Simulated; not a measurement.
# Electron–phonon scattering in VW2 in the C11b ordering, part 2 of 4

How good a conductor is VW2 in the C11b ordering when only phonons scatter, and how much computing does the answer need?

DFT LDA, scalar-relativistic, plane waves, PAW.

So far. Step 3 (Rough relaxation): The largest force is now 0.013 eV/Å and the largest stress component 0.12 GPa. Step 4 (Relaxation): The largest force is now 0.0046 eV/Å and the largest stress component 0.0096 GPa. The relaxed cell has a = 3.068, c = 9.166 Å (conventional setting).

The structure was built from a prototype and need not be the compound's stable phase.

### 5. Relaxing tightly for phonons

Phonons are second derivatives about the minimum, so the remaining forces must be small: the thresholds are tightened.

Input file input.yaml:

```yaml
crystal:
  lattice:
    - [3.0677058386, 0.0, 0.0]
    - [0.0, 3.0677058386, 0.0]
    - [1.5338529193, 1.5338529193, 4.5831386895]
  atoms:
    - { symbol: V, position: [0.0, 0.0, 0.0] }
    - { symbol: W, position: [0.6641703587, 0.6641703587, 0.6716592826] }
    - { symbol: W, position: [0.3358296413, 0.3358296413, 0.3283407174] }
kpoints:
  mp_grid: { grid: [10, 10, 10] }
hamiltonian:
  xc: lda
scf:
  occupations: { method: methfessel_paxton, width: 0.2 }
output:
  forces: true
  stress: true
  eigenvalues: true
relax:
  adjacent_minimum: "off"
  f_tol: 0.001
  max_steps: 60
  cell: { stress_tol: 0.01 }
```

Run with:

```sh
$ dft run input.yaml --threads 4 --pin off --max-ram 8192MiB --backend cpu --events-out ev --progress --plain --runs-dir out
```

Numbers of over 12 decimals in the logs are rounded to 6 here.

What it wrote:

```text
[the first part of the log is left out]
  E_paw        = -17681.210654  (= ΣΔE_a)
  E_vpaw       = -459.201492  (= ΣTr[D̂ρ^β])
  E_aug_tail   = 0.000131  (compensation charges beyond the density's cutoff)
  E_ewald      = -4795.550187
  E_core_change = 0.912456  (= ΣΔE_core)
  E_smearing   = 0.001934  (= −TS)
  E_closure    = 0.000000  (closes the sum)
  Σ components = -23120.460911   (vs F -23120.460911, Δ=0.00e0)
--- Forces (eV/Å), atoms counted from 1 ---
  atom   1  V      0.00000000     0.00000000     0.00000000
[...]
-0.000000      -0.001060      -0.000000
       -0.000000      -0.000000      -0.002430
  P = ⅓ Tr σ = -0.0015 GPa (-0.015 kbar)
--- Band table (eV; the first three rows and the last of 102) ---
[...]
--- Relaxed structure (3 steps of the walk, 2 accepted, 1 SCFs on fresh bases) ---
[...]
cell:  # Å, volume = 43.1292 Å³
    - [3.067455, 0.0, 0.0]
    - [0.0, 3.067455, 0.0]
    - [1.533728, 1.533728, 4.583686]
  atoms:
    - { symbol: V, position: [0, 0, 0.0] }
    - { symbol: W, position: [0.664154, 0.664154, 0.671691] }
    - { symbol: W, position: [0.335846, 0.335846, 0.328309] }
```

The job ended after 5.6 s (4 threads of Intel Xeon Platinum 8375C at 2.90GHz (Ice Lake), shared host; peak memory 0.5 GiB).

Little changed from the start: no atom moved by 0.005 Å and no cell edge by 0.1 %.

This step gave:

| Quantity | Value |
| --- | --- |
| pressure | -0.001517 GPa |

The largest force is now 3.7e-4 eV/Å and the largest stress component 0.0024 GPa, small enough for phonons.

### 6. Phonons: q 2×2×2, k 6×6×6

Before any scattering is computed, the phonons show whether the structure is a minimum.

Input file input.yaml:

```yaml
crystal:
  lattice:
    - [3.0674551834, 0.0, 0.0]
    - [0.0, 3.0674551834, 0.0]
    - [1.5337275917, 1.5337275917, 4.5836856212]
  atoms:
    - { symbol: V, position: [0.0, 0.0, 0.0] }
    - { symbol: W, position: [0.6641542877, 0.6641542877, 0.6716914246] }
    - { symbol: W, position: [0.3358457123, 0.3358457123, 0.3283085754] }
kpoints:
  mp_grid: { grid: [6, 6, 6] }
hamiltonian:
  xc: lda
scf:
  occupations: { method: methfessel_paxton, width: 0.2 }
output:
  eigenvalues: true
phonons:
  method: dfpt
  qmesh: [2, 2, 2]
  temperatures: { t_max: 1000, t_step: 50 }
  qpath:
    path:
      - [[0.0, 0.0, 0.0], [0.5, 0.5, 0.5], [0.5, 0.5, 0.75], [0.5, 0.0, 0.5], [0.0, 0.0, 0.0], [0.0, 0.0, 0.5], [0.44401949, 0.0, 0.72200975]]
      - [[0.55598051, 0.0, 0.27799025], [0.0, 0.0, 0.0]]
      - [[0.5, 0.5, 0.5], [0.55598051, 0.44401949, 0.5]]
      - [[0.44401949, 0.44401949, 0.94401949], [0.0, 0.0, 0.5]]
    npoints: 10
```

What it wrote:

```text
[...]
Crystal: 3 atoms, lattice volume = 43.129 Å³
Basis set: ecut = 420 eV, 859 PW (Γ), exchange–correlation on 72×72×72 points (8 copies of the dense FFT grid, shifted against one another)
Bands: 25, of which v1, the nominal top of the filled ones, is band 21 counted from 1 (20 counted from 0)
Symmetry: 16 space group operations
k-points: 30 of 216
[...]
SCF iter   1: F=—  HF=-23120.459428 eV  |F-HF|=—  |Δ(HF+E_count)|=         —  Δρ=1.15e-2  dr2=7.73e-2  ethr=1.77e-3  ⟨swp⟩=5.2  Hψ=6456  notcnv=0
automatic band count: the SCF goes on with 29 bands, as 25 were too few: they end inside the smearing window of the response
[...]
SCF iter   2: F=—  HF=-23120.455353 eV  |F-HF|=—  |Δ(HF+E_count)|=   4.08e-3  S|Δr|=    0.00e0  Δρ=6.67e-3  dr2=2.73e-2  ethr=1.88e-4  ⟨swp⟩=1.0  Hψ=1110  notcnv=0
[...]
SCF iter   9: F=-23120.452923 eV  HF=-23120.452923 eV  |F-HF|=1.09e-11  |Δ(HF+E_count)|=  3.64e-12  S|Δr|=    0.00e0  Δρ=4.30e-8  dr2=9.91e-13  ethr=1.00e-12  ⟨swp⟩=9.5  Hψ=3637  notcnv=0
SCF 1 converged in 9 iterations: F = -23120.452923 eV  dr2 = 9.91e-13
[...]
phonons: the bands overlap, so this run is a metal and interpolates without the dipole-dipole term. If the crystal is really an insulator or semiconductor, its LO-TO splitting is missing
NSCF: frozen V_eff on 30 k-points
[...]
DFPT response loops at q = (0, 0, 0) (fractional): preconditioner auto → Kerker (q_TF=auto, 2.705 Å⁻¹) (partly filled bands, converged f_vac=0.000); β = 1.00, the filter's whole step (`scf.mixing.beta` (0.50) is not read by the response loops under this deck's `scf.mixing.preconditioner`; to damp them name `kerker` or `kerker_dos`, under which they read `scf.mixing.beta`, and type it under 1.00, their step now; both keys bind the ground state too); Broyden in place of MSR1
[...]
SCF converged after 9 iterations
Stability not checked: this state was not tested for a lower state beside it, because cold or Methfessel-Paxton smearing, or corrected tetrahedra, fill the levels in a way that the test cannot read (fill_not_monotonic; see scf.lower_state_search)
Free energy (F): -23120.452923 eV
[...]
Internal energy: -23120.450239 eV  (E = F + TS)
E sigma→0 (E₀):  -23120.452252 eV
Entropy (-TS):   -0.002684 eV (-0.895 meV/atom)
Fermi energy:    21.161581 eV
[...]
--- Band table (eV; the first three rows and the last of 30) ---
  k-point 0: bands = [... 17 lower, 20.8205, 20.8337, 20.8337, 22.6218, 22.6218, 22.9568, 22.9568, 23.7006, ... 4 higher]
  k-point 1: bands = [... 17 lower, 20.7760, 20.7760, 20.9472, 21.8205, 21.8205, 23.4343, 23.5504, 23.7781, ... 4 higher]
  k-point 2: bands = [... 17 lower, 20.6386, 20.6386, 21.2870, 21.2870, 21.3170, 22.5177, 22.7152, 23.9508, ... 4 higher]
  k-point 29: bands = [... 17 lower, 19.4144, 19.6106, 21.2814, 22.2754, 23.4233, 23.5136, 24.1416, 25.3131, ... 4 higher]
--- Phonons (Γ-DFPT): 4 representative perturbations + reference (Σ response iterations 12) ---
  ASR residual: 1.491e-5 → 0.000e0 eV/Å²; symmetrization residual: 1.415e-6 eV/Å²
  ASR residual per site (eV/Å²): 9.70e-6 1.49e-5 1.49e-5
  Γ frequencies (cm⁻¹): 0.00 0.00 0.00 168.57 168.57 214.78 226.08 226.08 315.94
--- Phonons (arbitrary-q DFPT): 4 irreducible q on the 2×2×2 mesh ---
  q = [0.0000, 0.0000, 0.0000] (star 1, of the zone-centre solve; hermiticity 1.44e-7, symmetrization 9.03e-14): -0.00 -0.00 -0.00 168.57 168.57 214.78 226.08 226.08 315.94
  q = [0.0000, 0.0000, -0.5000] (star 1, 4 solved perturbations in 152 linear systems a pass and spin channel, the states on 46 of 216 k-point pairs; hermiticity 3.18e-7, symmetrization 2.69e-13): 76.89 76.89 117.85 117.85 161.30 188.61 270.71 270.71 316.05
  q = [0.0000, -0.5000, 0.0000] (star 4, 6 solved perturbations on 68 of 216 k-point pairs; hermiticity 2.52e-7, symmetrization 1.73e-14): 133.16 136.56 145.24 154.16 192.79 211.81 240.41 287.94 320.36
[...]
sum rule: each row above includes the acoustic sum rule's correction from the zone centre's row sums; it moved no ω² by more than (0.23 cm⁻¹)²
  mesh force constants: q→R imaginary residual 1.12e-17; ASR residual 1.491e-5 → 0.000e0 eV/Å²; symmetrization residual 1.066e-14 eV/Å²
  interpolated dispersion: 94 rows × 9 modes
  density of states and harmonic sums: on the 22×22×14 q-mesh, interpolated from the force constants of a 2×2×2 supercell (no non-analytic term)
  largest difference from the sums on the solved wave vectors: F 7.02e-2 eV, S 1.02e-4 and C_V 3.23e-5 eV/K
  zero-point energy: 0.111129 eV/cell   skipped modes (ω ≤ 0): 3   left out of the sums: 4.92e-5 of the cell's modes: C_V's classical limit lies that fraction below 3 k_B per atom; for a crystal, a wire or a layer, F and S can be off by more, and a phonons.interpolated_qmesh denser along its periods is the remedy for the sampling
```

Run time: 24 s. Hardware: 4 threads; peak memory 0.65 GiB.

This step gave:

* zero point energy: 0.1111 eV/cell
* share of imaginary modes in the plain interpolation between solved wavevectors: 0
* highest frequency, solved or plainly interpolated: 320.8 cm⁻¹
* Debye temperature (second moment): 391 K

Solved on the 2×2×2 mesh alone; all other wavevectors are interpolated. Phonon branches along the path, in cm⁻¹:

```
     point  branch 1  branch 2  branch 3  branch 4  branch 5  branch 6  branch 7  branch 8  branch 9
         Γ         0         0         0       169       169       215       226       226       316
   halfway       106       122       152       168       190       196       268       275       296
         X       161       161       163       178       201       211       286       295       298
   halfway       161       161       164       177       202       210       288       295       296
         P       161       161       164       176       206       206       292       292       295
   halfway       144       152       164       166       198       205       267       291       307
         N       133       137       145       154       193       212       240       288       320
   halfway        71        83       137       164       182       197       238       280       303
         Γ         0         0         0       169       169       215       226       226       316
   halfway        49        49       103       142       142       207       252       252       316
         M        77        77       118       118       161       189       271       271       316
   halfway       104       121       137       143       185       186       255       292       303
         S       140       142       143       150       189       215       240       288       320
jump to S0       140       142       143       150       189       215       240       288       320
   halfway        72        81       145       166       187       194       236       284       300
         Γ         0         0         0       169       169       215       226       226       316
 jump to X       161       161       163       178       201       211       286       295       298
   halfway       161       162       163       178       200       211       286       294       298
         R       160       162       163       178       200       209       286       294       298
 jump to G       160       162       163       178       200       209       286       294       298
   halfway       127       140       140       173       184       186       279       280       298
         M        77        77       118       118       161       189       271       271       316
```

The phonon branches as a text plot (rows in cm⁻¹; labels by their first letter):

```
    314 |***             *****   *********** *****  ***        **
    300 |   ***  ********     ***           *     **   **  ****
    287 |      *************** *           * *****     ******
    274 |     ***       *       *       ***        *        *****
    260 |    *           *             *  **        *
    247 |   *             ****   *    *     **  *    *
    234 | **                  ********        ** ******
    220 |*                          *         *       *
    207 | **   ***************   *** **      * ***  *****
    194 |   ******       ********      **** * ******    ***    **
    180 |  **     *****         **         ***     **  ********
    167 |*****************    *******    **      *********  ** **
    154 |     * ***   **********     *  *   *******     ****
    140 |      **        ****   *     **   ****           *****
    127 |    ***           ***         *  **** **  *        *****
    113 |                     *         ** **   **           ** *
    100 |   ***               **      *   **     ** *         **
     87 |   **                 ***        *       *            **
     73 |  *                    *       **
     60 |  **                     *  * *           * *
     47 |  *                     *    *             *
     33 | *                       ** *               **
     20 | *                       ***                 *
      7 |*                         **
         Γ         X P      N       Γ   M     S|S    Γ|R|G      M
```

Lowest modes at the softest wavevector of the mesh. The modes at q = (0.000, 0.000, 0.500) (shares of kinetic energy by element, %):

```
mode  frequency (cm⁻¹)  V %  W %
   1              76.9    0  100
   2              76.9    0  100
   3             117.8   28   72
   4             117.8   28   72
   5             161.3    0  100
   6             188.6    3   97
```

Displacements in mode 1 (76.9 cm⁻¹), the largest set to 1, in the home cell (x, y, z of the real part, then of the imaginary part):
```
V1  0.00 0.00 0.00 0.00 0.00 0.00
W2  0.01 1.00 0.00 0.14 0.00 0.00
W3  0.01 1.00 0.00 0.14 0.00 0.00
```

Displacements in mode 5 (161.3 cm⁻¹), the largest set to 1, in the home cell:
```
V1   0.00  0.00  0.00
W2   0.00  0.00 -1.00
W3   0.00  0.00 -1.00
```

Among the solved wavevectors the lowest mode, translations apart, is 76.9 cm⁻¹, so these are real on this k mesh.

### 7. Electron–phonon run: q 2×2×2, k 6×6×6, scattering 8×8×8

A first run on coarse meshes.

Edit input.yaml of step 6 so:

```diff
@@ -28 +28,5 @@
     npoints: 10
+  electrical_resistivity:
+    mesh: [8, 8, 8]
+    temperatures: [20.0, 50.0, 77.0, 100.0, 150.0, 200.0, 300.0, 400.0, 600.0, 800.0]
+  electron_occupations: "off"
```

What it wrote:

```text
[...]
Crystal: 3 atoms, lattice volume = 43.129 Å³
Basis set: ecut = 420 eV, 859 PW (Γ), exchange–correlation on 72×72×72 points (8 copies of the dense FFT grid, shifted against one another)
Bands: 25, of which v1, the nominal top of the filled ones, is band 21 counted from 1 (20 counted from 0)
Symmetry: 16 space group operations
k-points: 30 of 216
[...]
SCF iter   1: F=—  HF=-23120.459428 eV  |F-HF|=—  |Δ(HF+E_count)|=         —  Δρ=1.15e-2  dr2=7.73e-2  ethr=1.77e-3  ⟨swp⟩=5.2  Hψ=6456  notcnv=0
[...]
SCF iter   9: F=-23120.452923 eV  HF=-23120.452923 eV  |F-HF|=1.09e-11  |Δ(HF+E_count)|=  3.64e-12  S|Δr|=    0.00e0  Δρ=4.30e-8  dr2=9.91e-13  ethr=1.00e-12  ⟨swp⟩=9.5  Hψ=3637  notcnv=0
SCF 1 converged in 9 iterations: F = -23120.452923 eV  dr2 = 9.91e-13
[...]
Bands: 29, of which v1, the nominal top of the filled ones, is band 21 counted from 1 (20 counted from 0)
SCF iter   1: F=—  HF=-23120.459428 eV  |F-HF|=—  |Δ(HF+E_count)|=         —  Δρ=1.15e-2  dr2=7.73e-2  ethr=1.77e-3  ⟨swp⟩=5.2  Hψ=3398  notcnv=0
[...]
SCF iter   9: F=-23120.452923 eV  HF=-23120.452923 eV  |F-HF|=3.64e-12  |Δ(HF+E_count)|=  3.64e-12  S|Δr|=    0.00e0  Δρ=4.27e-8  dr2=9.85e-13  ethr=1.00e-12  ⟨swp⟩=2.5  Hψ=1577  notcnv=0
SCF 2 converged in 9 iterations: F = -23120.452923 eV  dr2 = 9.85e-13
[...]
SCF converged after 9 iterations
[...]
Free energy (F): -23120.452923 eV
[...]
Internal energy: -23120.450239 eV  (E = F + TS)
E sigma→0 (E₀):  -23120.452252 eV
Entropy (-TS):   -0.002684 eV (-0.895 meV/atom)
Fermi energy:    21.161581 eV
[...]
--- Band table (eV; the first three rows and the last of 30) ---
  k-point 0: bands = [... 17 lower, 20.8205, 20.8337, 20.8337, 22.6218, 22.6218, 22.9568, 22.9568, 23.7006, ... 4 higher]
  k-point 1: bands = [... 17 lower, 20.7760, 20.7760, 20.9472, 21.8205, 21.8205, 23.4343, 23.5504, 23.7781, ... 4 higher]
  k-point 2: bands = [... 17 lower, 20.6386, 20.6386, 21.2870, 21.2870, 21.3170, 22.5177, 22.7152, 23.9508, ... 4 higher]
  k-point 29: bands = [... 17 lower, 19.4144, 19.6106, 21.2814, 22.2754, 23.4233, 23.5136, 24.1416, 25.3131, ... 4 higher]
[...]
ASR residual: 1.394e-5 → 0.000e0 eV/Å²; symmetrization residual: 1.425e-7 eV/Å²
  ASR residual per site (eV/Å²): 1.39e-5 8.78e-6 8.78e-6
  Γ frequencies (cm⁻¹): 0.00 0.00 0.00 168.57 168.57 214.78 226.08 226.08 315.94
--- Phonons (arbitrary-q DFPT): 4 irreducible q on the 2×2×2 mesh ---
[...]
interpolated dispersion: 94 rows × 9 modes
[...]
--- Electrical resistivity: potentials and phonons of a 2×2×2 supercell ---
  scattering by harmonic phonons alone, with no dipole-dipole term; scattering by other electrons, impurities, surfaces and spin disorder is left out, and so is spin–orbit coupling
  the resistivity is that of a variational response, whose dependence on the energy is improved iteratively
  at the Fermi level of each mesh (of a tensor a third of its trace):
           mesh   spin    states/(eV spin)  plasma energy (eV)         λ      λ_tr    ħω_log (meV)
          8×8×8                     0.6787              7.2076    0.2013    0.2040          22.718
          4×4×4                     0.7157              5.5927    0.2102    0.2155          23.447
  resistivity on the deck's mesh, µΩ·cm:
     T (K)       trace/3  mesh converged            xx            yy            zz    lowest order   relaxation time
     20.00     1.5647e-3              no     1.5424e-3     1.5424e-3     1.6094e-3       4.2571e-3         2.4001e-3
     50.00     9.8003e-2              no     9.6175e-2     9.6175e-2     1.0166e-1       1.4013e-1         1.0861e-1
     77.00     3.7699e-1              no     3.6841e-1     3.6841e-1     3.9416e-1       4.6487e-1         4.0653e-1
    100.00     7.1851e-1              no     7.0055e-1     7.0055e-1     7.5441e-1       8.3232e-1         7.6686e-1
    150.00      1.5883e0              no      1.5436e0      1.5436e0      1.6776e0        1.7223e0          1.6744e0
    200.00      2.4732e0              no      2.3994e0      2.3994e0      2.6208e0        2.6201e0          2.5944e0
    300.00      4.1620e0              no      4.0316e0      4.0316e0      4.4230e0        4.3587e0          4.3517e0
    400.00      5.7827e0              no      5.5972e0      5.5972e0      6.1537e0        6.0480e0          6.0414e0
    600.00      8.9575e0              no      8.6612e0      8.6612e0      9.5500e0        9.3841e0          9.3559e0
    800.00      1.2135e1              no      1.1725e1      1.1725e1      1.2956e1        1.2754e1          1.2677e1
  mean free path at 20 K (of a tensor a third of its trace): 106308 nm by what each carries, 51260 by the Fermi surface alone
  Hall coefficient in a weak field at 20 K (a third of the trace): 1.301e-10 m³/C (how far it moves between the two finest meshes is not known); by each state's relaxation time: 9.671e-11 m³/C; by a constant relaxation time: 1.697e-10 m³/C
[...]
the resistivity times a path that all electrons share, by the Fermi surface of the deck's mesh alone (a third of the trace): 8.022e-16 Ω·m²
  not converged in the mesh (λ; λ_tr; the resistivity at 20 K by 54.70 %; the resistivity at 50 K by 51.16 %; the resistivity at 77 K by 73.55 %; the resistivity at 100 K by 83.40 %; the resistivity at 150 K by 94.21 %; the resistivity at 200 K by 98.72 %; the resistivity at 300 K by 101.98 %; the resistivity at 400 K by 103.64 %; the resistivity at 600 K by 107.49 %; the resistivity at 800 K by 111.25 %): between ne [...]
  vibrations of 8 cells: unjudged by the run; compare a larger repeat
  the changes of the potential over all sites missed a rigid shift's by 0.00 % (the site terms' by 0.00 %)
  between the force constants' wavevectors the phonons are obtained by Fourier interpolation alone: phonons.electron_occupations is off
```

Run time: 62 s. Hardware: 4 threads; peak memory 0.79 GiB.

Numbers from this step:

| Quantity | Value |
| --- | --- |
| resistivity at 300 K | 4.162 μΩ cm, mean of the axes |
| coupling constant λ | 0.2013 |
| density of states at the Fermi level | 0.6787 states/eV a spin and cell |
| log mean phonon energy ħω_log | 22.72 meV |
| transport coupling constant λ_tr | 0.2045, 0.2045, 0.2031 (xx, yy, zz) |
| Drude plasma energy | 7.337, 7.337, 6.941 eV (xx, yy, zz) |
| resistivity times mean free path | 7.858, 7.858, 8.35 × 10⁻¹⁶ Ω m² (xx, yy, zz) |
| second-moment phonon energy ħω₂ | 26.34 meV, from the broadened α²F curve |

Phonon-limited, linearised Boltzmann equation on a 8x8x8 mesh. Resistivity against temperature; values in μΩ cm:

```
temperature (K)  along x  along z
             20  0.00154  0.00161
             50   0.0962    0.102
             77    0.368    0.394
            100    0.701    0.754
            150     1.54     1.68
            200     2.40     2.62
            300     4.03     4.42
            400     5.60     6.15
            600     8.66     9.55
            800     11.7     13.0
```

By its own test the run is not converged in the mesh. λ = 0.201 and 4.16 μΩ cm at 300 K. The run's own test puts 102 % between its two finest meshes on the component of the resistivity at 300 K that moves most, so it is not converged.

(Part 2 of 4 ends here.)

[Logs are printed without paths, hosts, clocks, repeated set-up lines and the standing remarks that a program may print on its own settings, such as how far it seeks lower states.]

[Hosts, paths, dates, database ids (printed as entryN), source tags and the programs' standing remarks are cut or masked in the printed files.]
